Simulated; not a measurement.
# 3-layer alpha-Al2Se3 ferroelectric layer (AB) in a perpendicular field, part 2 of 2

Wanted: the out-of-plane response of the 3-layer alpha-Al2Se3 ferroelectric layer (AB). A positive field points along +c.

Plane-wave DFT, PBE-D3(BJ), built-in PAW (set soft_1); PAW set soft_1.

So far. Step 2 (Relaxation): The lattice constant a goes from 3.790 to 3.738 Å.

## Step 3: Atoms held, field 0

A sawtooth potential applies the field, turning back in the middle of the vacuum. With the dipole correction the typed value is the field outside the slab. The induced dipole is small, so the SCF threshold is tight.

The cell differs from the one that the last finished run ended in (c 83.036 → 43.076 Å).

input.yaml reads:

```yaml
crystal:
  lattice:
    - [3.7377095807, 0.0, 0.0]
    - [-1.8688547904, 3.2369514489, 0.0]
    - [0.0, 0.0, 43.0756614577]
  atoms:
    - { symbol: Se, position: [0.0, 0.0, 0.2089346906] }
    - { symbol: Al, position: [0.3333333333, 0.6666666667, 0.2352268949] }
    - { symbol: Se, position: [0.3333333333, 0.6666666667, 0.2890696185] }
    - { symbol: Al, position: [0.6666666667, 0.3333333333, 0.3250488746] }
    - { symbol: Se, position: [0.0, 0.0, 0.3538895768] }
    - { symbol: Se, position: [0.6666666667, 0.3333333333, 0.4280745812] }
    - { symbol: Al, position: [0.0, 0.0, 0.4542004576] }
    - { symbol: Se, position: [0.0, 0.0, 0.5081305981] }
    - { symbol: Al, position: [0.3333333333, 0.6666666667, 0.5439974001] }
    - { symbol: Se, position: [0.6666666667, 0.3333333333, 0.5728664171] }
    - { symbol: Se, position: [0.0, 0.0, 0.645784047] }
    - { symbol: Al, position: [0.3333333333, 0.6666666667, 0.6719314751] }
    - { symbol: Se, position: [0.3333333333, 0.6666666667, 0.7258890614] }
    - { symbol: Al, position: [0.6666666667, 0.3333333333, 0.762006601] }
    - { symbol: Se, position: [0.0, 0.0, 0.7910653094] }
kpoints:
  mp_grid: { grid: [12, 12, 1] }
  band_path:
    path: [[0, 0, 0], [0.5, 0, 0], [0.33333333, 0.33333333, 0], [0, 0, 0]]
    npoints: 16
hamiltonian:
  xc: pbe
  dispersion: d3bj
  pseudopotentials: { kind: paw, paw: { folder: soft_1 } }
scf:
  occupations: { method: fermi_dirac, width: 0.02585 }
  convergence: { dr2_threshold: 1.0e-10 }
efield:
  axis: 3
  dipole_correction: true
  ramp_position: 0.97
  ramp_width: 0.06
  amplitude: 0
output:
  dos: { projected: true, e_range: [-6, 5] }
  write_potential: true
  write_density: true
  volumetric_format: npy
  elf: true
```

Command:

```sh
> dft run input.yaml --threads 4 --pin off --max-ram 12288MiB --backend cpu --events-out ev --progress --plain --runs-dir out
```

Numbers of over 12 decimals in the logs are rounded to 6 here.

Log:

```text
[...]
Crystal: 15 atoms, lattice volume = 521.163 Å³
Basis set: ecut = 420 eV, 10211 PW (Γ)
Bands: 98, of which v1, the nominal top of the filled ones, is band 81 counted from 1 (80 counted from 0)
Symmetry: 6 space group operations
[...]
k-points: 19 of 144 (time reversal used)
[...]
SCF iter   1: F=—  HF=-52465.330791 eV  |F-HF|=—  |Δ(HF+E_count)|=         —  Δρ=2.76e-2  dr2=7.08e0  ethr=3.10e-3  p=0.000 e·Å  D=1.38e-7 V/Å  ΔV_dip=-0.00 eV  dr2_dipole=1.80e0  V_vac-E_F(+/−)=5.97/5.97 eV  ⟨swp⟩=8.1  Hψ=7997  notcnv=0  defer=25
efield: sawtooth ramp at fractional position 0.9700 (set: `efield.ramp_position`, or a place that a band, a saddle search or an elastic batch's reference lends), width 0.0600; the density the first Hamiltonian is built on has a dipole p = 0.000 e·Å; the dipole correction subtracts the counter field D = 1.38e-7 V/Å, which shifts the + side's vacuum level by -0.00 eV against the − side's; the planar-averaged density in the ramp window peaks in size at 2.0e-6 e/Å³
[...]
SCF iter   2: F=—  HF=-52475.476824 eV  |F-HF|=—  |Δ(HF+E_count)|=    1.01e1  Δρ=4.91e-2  dr2=1.80e3  ethr=3.10e-3  p=-0.561 e·Å  D=-1.95e-1 V/Å  ΔV_dip=8.38 eV  dr2_dipole=2.38e3  V_vac-E_F(+/−)=9.21/0.83 eV  ⟨swp⟩=3.8  Hψ=2860  notcnv=0  defer=198  recentre
[...]
SCF iter  33: F=-52463.590933 eV  HF=-52463.590933 eV  |F-HF|=8.00e-11  |Δ(HF+E_count)|=  1.46e-11  Δρ=3.67e-8  dr2=1.36e-11  ethr=1.00e-12  p=-0.226 e·Å  D=-7.84e-2 V/Å  ΔV_dip=3.38 eV  dr2_dipole=1.02e-13  V_vac-E_F(+/−)=6.39/3.02 eV  ⟨swp⟩=15.2  Hψ=7681  notcnv=0
SCF 1 converged in 33 iterations: F = -52463.590933 eV  dr2 = 1.36e-11
[...]
NSCF: frozen V_eff on 49 k-points
efield: sawtooth ramp at fractional position 0.9700 (kept from the solve that this one continues, or follows in the run), width 0.0600; the density the first Hamiltonian is built on has a dipole p = -0.226 e·Å; the dipole correction subtracts the counter field D = -7.84e-2 V/Å, which shifts the + side's vacuum level by +3.38 eV against the − side's; the planar-averaged density in the ramp window peaks in size at 2.0e-6 e/Å³
[...]
SCF converged after 33 iterations
Free energy (F): -52463.590933 eV
[...]
Internal energy: -52463.586910 eV  (E = F + TS)
E sigma→0 (E₀):  -52463.588922 eV
Entropy (-TS):   -0.004022 eV (-0.268 meV/atom)
Fermi energy:    3.250517 eV
Dipole field:    D = -0.078391 V/Å  (p = -0.225777 e·Å, saw-weighted, corrected)
Work function:   Φ+ = 6.3925 eV   Φ− = 3.0158 eV
Levels:          The Fermi level and band energies are counted from a zero that moves with the ramp; work functions are not
[...]
--- Band table (eV; the first three rows and the last of 19) ---
  k-point 0: bands = [... 77 lower, 2.7415, 2.7415, 3.1929, 3.1929, 3.4760, 4.3916, 4.9029, 5.2300, ... 13 higher]
  k-point 1: bands = [... 77 lower, 2.4160, 2.5470, 2.8476, 3.2359, 3.8929, 4.8209, 5.2300, 5.5859, ... 13 higher]
  k-point 2: bands = [... 77 lower, 2.1751, 2.3246, 2.4062, 3.2099, 4.3450, 5.0305, 5.3222, 5.5384, ... 13 higher]
  k-point 18: bands = [... 77 lower, 1.0134, 1.2423, 1.8356, 2.7829, 3.7099, 4.5104, 4.8296, 5.4624, ... 13 higher]
```

Run time: 2.2 min. Hardware: 4 threads of Arm Neoverse V1, shared host; peak memory 2.5 GiB; 8.6 min of CPU time.

In the SCF lines HF is the Harris–Foulkes energy and dr2 the Hartree energy of the density residual, in eV; the loop may stop once dr2 is under the threshold and the program's other checks hold. Hψ counts applications of the Hamiltonian.

Numbers from this step:

| Property | Result |
| --- | --- |
| energy at zero smearing | -52463.5889 eV |
| work function, upper face | 6.393 eV |
| work function, lower face | 3.016 eV |
| dipole along the normal | -0.2258 e·Å |
| step between the vacuum levels | 3.377 eV |

Running mean over a fixed 2.5 Å (it still follows the layers) of the planar mean; the ramp of the sawtooth is left out. Table of electron's electrostatic potential energy less the Fermi level by z:

```csv
z (Å),electron's electrostatic potential energy less the Fermi level (eV)
4,3.02
5,3.01
6,2.98
7,2.33
8,-0.562
9,-4.31
10,-4.85
11,-2.87
12,-2.25
13,-3.52
14,-4.46
15,-3.20
16,-0.0788
17,0.860
18,-2.04
19,-4.45
20,-2.95
21,-1.38
22,-2.07
23,-3.44
24,-3.18
25,-0.804
26,1.68
27,0.347
28,-3.02
29,-2.79
30,-0.823
31,-0.662
32,-2.02
33,-2.64
34,-0.982
35,2.67
36,5.56
37,6.35
38,6.39
39,6.39
```

The density of states has structure finer than the step of the table below, so its rows give means over 0.25 eV, whole bins alone (the curve runs from -6 to 1.99 eV). Peaks (eV: height): -5.450: 14.9, -4.510: 15.2, -2.440: 12.9, -2.250: 13.2, -1.420: 20.8, -0.930: 14.0, -0.570: 12.6.

Density of states against energy, zero at the Fermi level; means over each step:

energy (eV), density of states (states/eV a cell) and a bar:
```
    -5.75        6.0 ###############
    -5.50        6.7 #################
    -5.25        8.5 ######################
    -5.00        7.5 ###################
    -4.75        6.8 #################
    -4.50        9.3 ########################
    -4.25       11.3 ##############################
    -4.00        9.1 ########################
    -3.75        9.6 #########################
    -3.50        9.6 #########################
    -3.25        9.4 ########################
    -3.00        9.1 ########################
    -2.75        8.7 ######################
    -2.50        9.4 ########################
    -2.25       10.9 #############################
    -2.00        7.8 ####################
    -1.75        6.3 ###############
    -1.50        8.1 ####################
    -1.25        5.6 #############
    -1.00        6.4 ################
    -0.75        2.7 #####
    -0.50        5.7 ##############
    -0.25        1.6 ##
     0.00        1.1 
     0.25        1.0 
     0.50        2.3 ####
     0.75        2.5 ####
     1.00        3.2 ######
     1.25        5.1 ############
     1.50        5.9 ##############
     1.75        5.2 ############
```

Projected DOS per atom over height of the atomic layer and energy from the Fermi level. Layers: Se Al Se Al Se Se Al Se Al Se Se Al Se Al Se from below.

Ten even steps from '0' (0.00 states/eV) to '9' (2.60 states/eV), each cell a mean:
```
021101301000000
141101301000000
140100100000000
130100000000000
120100000000000
000000000000001
000000000000406
000000000000509
000000020400307
000000060910203
001020030610313
006091030430312
003061031361312
003042031351111
003135031251111
203136121251212
403125110141211
613124121221411
611014121110000
411123152100100
512122110000222
424110000022200
```
Columns: height of the atomic layer (Å) from 9 to 34.1 (not evenly spaced); rows upwards: energy from the Fermi level (eV) from -5.96 to 1.96.

Electronic bands along the path, in eV, zero at the Fermi level:

```csv
point,band 78,band 79,band 80,band 81,band 82,band 83,band 84,band 85
Γ,-0.51,-0.51,-0.06,-0.06,0.23,1.14,1.65,1.98
halfway,-1.45,-1.05,-0.90,-0.17,0.77,1.44,1.66,2.05
M,-1.80,-1.36,-0.92,-0.48,-0.04,0.46,0.77,1.09
halfway,-2.25,-1.57,-1.36,-0.57,0.52,1.27,1.41,1.98
K,-2.24,-2.01,-1.41,-0.47,0.46,1.26,1.58,2.21
halfway,-1.53,-1.20,-0.92,-0.67,1.43,1.80,2.32,2.50
Γ,-0.51,-0.51,-0.06,-0.06,0.23,1.14,1.65,1.98
```

Electrostatic potential energy in the ca plane at fractional y = 1.000, with atoms of Se and Al within 0.2 Å of it. With pseudopotentials it is smooth inside the atoms' cores, unlike the true potential.

Ten even steps from '0' (-14 eV) to '9' (8 eV), each cell a mean:
```
99999999999999999821770278999999997218813899
99999999999999999860000578999999988510016999
99999999999999999986445677888888877764468999
99999999999999999998776666888777766678899999
99999999999999999998876556787666665678999999
99999999999999999998876556788766665678899999
99999999999999999987666667888877777776789999
99999999999999999973103678899988888631147999
99999999999999999840330378999999998404404899
99999999999999999722992178999999997229922899
```
Columns run along c (16.0 Å, from fractional 0.04 to 0.41 of the cell; values clipped at the 3rd and 97th percentile), rows up along a (3.7 Å). Atoms in or near the plane, at fractional coordinates: Se at (0.21, 0.00), Se at (0.35, 0.00).

ELF in the ca plane at fractional y = 1.000, with atoms of Se and Al within 0.2 Å of it. It is the smooth field of the valence electrons, not physical close to the nuclei.

Ten even steps from '0' (0.00) to '9' (0.88), each cell a mean:
```
00000000000001368998336762000000025763389830
00000000000000247999878862001221125887899610
00000000000000024678888852124565324788887300
00000000000000001234566642356788743566542002
00000000000000000001123323467899863332100004
00000000000000000012345433457899853444321003
00000000000000012467788752235777534677765101
00000000000000136899888862112343225888898510
00000000000001258998657862000000025875689820
00000000000001368997215762000000025751279940
```
Columns run along c (16.0 Å, from fractional 0.04 to 0.41 of the cell), rows up along a (3.7 Å). Atoms in or near the plane, at fractional coordinates: Se at (0.21, 0.00), Se at (0.35, 0.00).

Valence density in the ca plane at fractional y = 1.000, with atoms of Se and Al within 0.2 Å of it. It is the smooth field of the valence electrons, not physical close to the nuclei.

Ten steps, logarithmic in the rise over the least value, from '0' (0 e/Å³) to '9' (36 e/Å³), each cell a mean:
```
00000000000000000024884210000000001248842000
00000000000000000012332100000000001123321000
00000000000000000001111100000000000111110000
00000000000000000000011000000111100011000000
00000000000000000000000000001111110000000000
00000000000000000000000000001111100000000000
00000000000000000000111100000111000111100000
00000000000000000011222100000000000122211000
00000000000000000013663110000000001136631000
00000000000000000125995210000000001259952100
```
Columns run along c (16.0 Å, from fractional 0.04 to 0.41 of the cell), rows up along a (3.7 Å). Atoms in or near the plane, at fractional coordinates: Se at (0.21, 0.00), Se at (0.35, 0.00).

The work function of the upper face is 6.39 eV.

## Step 4: Atoms held, field 0.1 V/Å

input.yaml, as its differences from that of step 3:

```diff
@@ -38,5 +38,4 @@
   ramp_width: 0.06
-  amplitude: 0
+  amplitude: 0.1
 output:
-  dos: { projected: true, e_range: [-6, 5] }
   write_potential: true
@@ -44,2 +43 @@
   volumetric_format: npy
-  elf: true
```

Log:

```text
[...]
Crystal: 15 atoms, lattice volume = 521.163 Å³
Basis set: ecut = 420 eV, 10211 PW (Γ)
Bands: 98, of which v1, the nominal top of the filled ones, is band 81 counted from 1 (80 counted from 0)
Symmetry: 6 space group operations
[...]
k-points: 19 of 144 (time reversal used)
[...]
k-point 0: bands = [... 77 lower, 2.7432, 2.7432, 3.1977, 3.1977, 3.4544, 4.3902, 4.8931, 5.2339, ... 13 higher]
  k-point 1: bands = [... 77 lower, 2.4251, 2.5494, 2.8528, 3.2402, 3.8691, 4.8194, 5.2141, 5.5212, ... 13 higher]
  k-point 2: bands = [... 77 lower, 2.1778, 2.3268, 2.4188, 3.2139, 4.3224, 5.0178, 5.3210, 5.5133, ... 13 higher]
  k-point 18: bands = [... 77 lower, 1.0115, 1.2481, 1.8378, 2.7948, 3.7009, 4.5104, 4.8167, 5.4670, ... 13 higher]
[key lines of the parts left out:]
SCF converged after 30 iterations
Free energy (F): -52463.577412 eV
Fermi energy:    3.249927 eV
Dipole field:    D = -0.015493 V/Å  (p = -0.044621 e·Å, saw-weighted, corrected)
```

It took 2.1 min on 4 threads; peak memory 2.2 GiB; 8.2 min of CPU time.

The dipole is -0.0446 e·Å, 0.181 e·Å from its value without field.

## Step 5: Atoms held, field -0.1 V/Å

input.yaml, as its differences from that of step 4:

```diff
@@ -38,3 +38,3 @@
   ramp_width: 0.06
-  amplitude: 0.1
+  amplitude: -0.1
 output:
```

Log:

```text
[...]
Crystal: 15 atoms, lattice volume = 521.163 Å³
Basis set: ecut = 420 eV, 10211 PW (Γ)
Bands: 98, of which v1, the nominal top of the filled ones, is band 81 counted from 1 (80 counted from 0)
Symmetry: 6 space group operations
[...]
k-points: 19 of 144 (time reversal used)
[...]
k-point 0: bands = [... 77 lower, 2.7386, 2.7386, 3.1868, 3.1868, 3.4972, 4.3925, 4.9103, 5.2249, ... 13 higher]
  k-point 1: bands = [... 77 lower, 2.4059, 2.5435, 2.8412, 3.2304, 3.9156, 4.8220, 5.2400, 5.6230, ... 13 higher]
  k-point 2: bands = [... 77 lower, 2.1712, 2.3217, 2.3924, 3.2046, 4.3664, 5.0414, 5.3224, 5.5571, ... 13 higher]
  k-point 18: bands = [... 77 lower, 1.0152, 1.2352, 1.8326, 2.7698, 3.7190, 4.5098, 4.8427, 5.4566, ... 13 higher]
[key lines of the parts left out:]
SCF converged after 27 iterations
Free energy (F): -52463.622563 eV
Fermi energy:    3.250281 eV
Dipole field:    D = -0.141241 V/Å  (p = -0.406792 e·Å, saw-weighted, corrected)
```

It took 2 min on 4 threads; peak memory 2.2 GiB; 7.7 min of CPU time.

The dipole is -0.407 e·Å, -0.181 e·Å from its value without field.

## Step 6: Single point, field 0.2 V/Å

input.yaml, as its differences from that of step 5:

```diff
@@ -38,3 +38,3 @@
   ramp_width: 0.06
-  amplitude: -0.1
+  amplitude: 0.2
 output:
```

Log:

```text
[...]
Crystal: 15 atoms, lattice volume = 521.163 Å³
Basis set: ecut = 420 eV, 10211 PW (Γ)
Bands: 98, of which v1, the nominal top of the filled ones, is band 81 counted from 1 (80 counted from 0)
Symmetry: 6 space group operations
[...]
k-points: 19 of 144 (time reversal used)
[...]
k-point 0: bands = [... 77 lower, 2.7439, 2.7439, 3.2013, 3.2013, 3.4319, 4.3885, 4.8769, 5.2349, ... 13 higher]
  k-point 1: bands = [... 77 lower, 2.4331, 2.5505, 2.8568, 3.2433, 3.8438, 4.8174, 5.1768, 5.4031, ... 13 higher]
  k-point 2: bands = [... 77 lower, 2.1794, 2.3283, 2.4303, 3.2167, 4.2978, 5.0015, 5.3174, 5.4711, ... 13 higher]
  k-point 18: bands = [... 77 lower, 1.0094, 1.2528, 1.8394, 2.8055, 3.6920, 4.5097, 4.8040, 5.4705, ... 13 higher]
[key lines of the parts left out:]
SCF converged after 24 iterations
Free energy (F): -52463.582014 eV
Fermi energy:    3.248458 eV
Dipole field:    D = 0.047456 V/Å  (p = 0.136681 e·Å, saw-weighted, corrected)
```

The job ended after 2 min (4 threads; peak memory 2.2 GiB).

The dipole is 0.137 e·Å, 0.362 e·Å from its value without field.

## Step 7: Single point, field 0.3 V/Å

input.yaml, as its differences from that of step 6:

```diff
@@ -38,3 +38,3 @@
   ramp_width: 0.06
-  amplitude: 0.2
+  amplitude: 0.3
 output:
```

Log:

```text
[...]
Crystal: 15 atoms, lattice volume = 521.163 Å³
Basis set: ecut = 420 eV, 10211 PW (Γ)
Bands: 98, of which v1, the nominal top of the filled ones, is band 81 counted from 1 (80 counted from 0)
Symmetry: 6 space group operations
[...]
k-points: 19 of 144 (time reversal used)
[...]
k-point 0: bands = [... 77 lower, 2.7435, 2.7435, 3.2039, 3.2039, 3.4079, 4.3861, 4.8294, 5.0606, ... 13 higher]
  k-point 1: bands = [... 77 lower, 2.4402, 2.5507, 2.8598, 3.2454, 3.8155, 4.8141, 5.0325, 5.2810, ... 13 higher]
  k-point 2: bands = [... 77 lower, 2.1800, 2.3292, 2.4408, 3.2186, 4.2694, 4.9752, 5.2967, 5.3764, ... 13 higher]
  k-point 18: bands = [... 77 lower, 1.0071, 1.2565, 1.8403, 2.8153, 3.6831, 4.5083, 4.7914, 5.4731, ... 13 higher]
[key lines of the parts left out:]
SCF converged after 24 iterations
Free energy (F): -52463.604753 eV
Fermi energy:    3.246189 eV
Dipole field:    D = 0.110456 V/Å  (p = 0.318128 e·Å, saw-weighted, corrected)
```

Elapsed: 2 min, on 4 threads; peak memory 2.2 GiB; 7.9 min of CPU time.

The dipole is 0.318 e·Å, 0.544 e·Å from its value without field.

## Step 8: Response, atoms held

This step: plane-wave DFT, PBE-D3(BJ), built-in PAW (set soft_1); response to a field along the normal, atoms held; PAW set soft_1.

The dipoles give the slope, and the difference of two potentials shows where the field is screened.

This step gave:

```
equivalent conductor thickness p/(ε₀AE) : 27.08 Å
distance between the outer atoms        : 25.08 Å
```

Dipole of the cell against applied field:

```csv
applied field (V/Å),dipole of the cell (e·Å)
-0.100,-0.407
0.000,-0.226
0.100,-0.0446
0.200,0.137
0.300,0.318
```

Local field over the applied field, running mean. From the potentials at -0.1 and 0.1 V/Å; running mean over 2.8 Å. Local field over applied field against z:

```csv
z (Å),local field over applied field
5,0.995
6,0.957
7,0.784
8,0.480
9,0.185
10,0.0556
11,0.0214
12,0.0130
13,0.00453
14,0.00665
15,0.00414
16,0.00594
17,0.00703
18,0.00510
19,0.00277
20,0.00249
21,0.00211
22,0.00152
23,0.00135
24,0.00209
25,0.00399
26,0.00604
27,0.00523
28,0.00204
29,-0.00583
30,-0.0126
31,0.00133
32,0.00488
33,0.0267
34,0.157
35,0.466
36,0.777
37,0.954
38,0.994
```

Electrons, planar mean, per unit field. Table of induced electron density by z:

```csv
z (Å),induced electron density (e/Å³ per V/Å)
6,1.7e-4
8,0.00332
10,-7.5e-4
12,-1.2e-4
14,1.8e-4
16,-7.5e-5
18,3.2e-5
20,-7.2e-6
22,-4.5e-7
24,8.5e-6
26,-2.7e-5
28,-1.1e-6
30,1.4e-4
32,-3.0e-4
34,-0.00172
36,-0.00126
38,-1.8e-5
```

By hand: between -0.1 and 0.1 V/Å the dipole changes by 0.3622 e·Å, a slope of 1.811 e·Å²/V. A perfect conductor of thickness t has p = ε₀AEt, so t = 180.95 × 1.811 / 12.099 = 27.08 Å (e/ε₀ = 180.95 V·Å, A in Å²).

The induced dipole is that of a conductor 27.08 Å thick.

## Step 9: What came out

| Item | Value |
| --- | --- |
| gap without field | none |
| work function, upper face | 6.39 eV |
| step between the vacuum levels | 3.38 eV |
| equivalent conductor thickness, atoms held | 27.1 Å |

In words: The induced dipole equals that of a perfect conductor 27.08 Å thick, while the outer atoms lie 25.08 Å apart. The two faces differ: the vacuum level above lies 3.38 eV higher than the one below. There is no gap over 0.03 eV, with or without the field. Spin-orbit coupling is left out.

[Logs are printed without paths, hosts, clocks, repeated set-up lines and the standing remarks that a program may print on its own settings, such as how far it seeks lower states.]

[Hosts, paths, dates, database ids (printed as entryN), source tags and the programs' standing remarks are cut or masked in the printed files.]

[Maps of the electrostatic potential energy from the program leave out the sawtooth potential of an applied field or a dipole correction, so their vacuum need not be flat; planar profiles and work functions include it.]

[The density of states shown here was stored with 400 of the rows of the run's finer table, so its peaks can read low, often by over a quarter, or be missed, and its means over a window can be off by a tenth or more.]
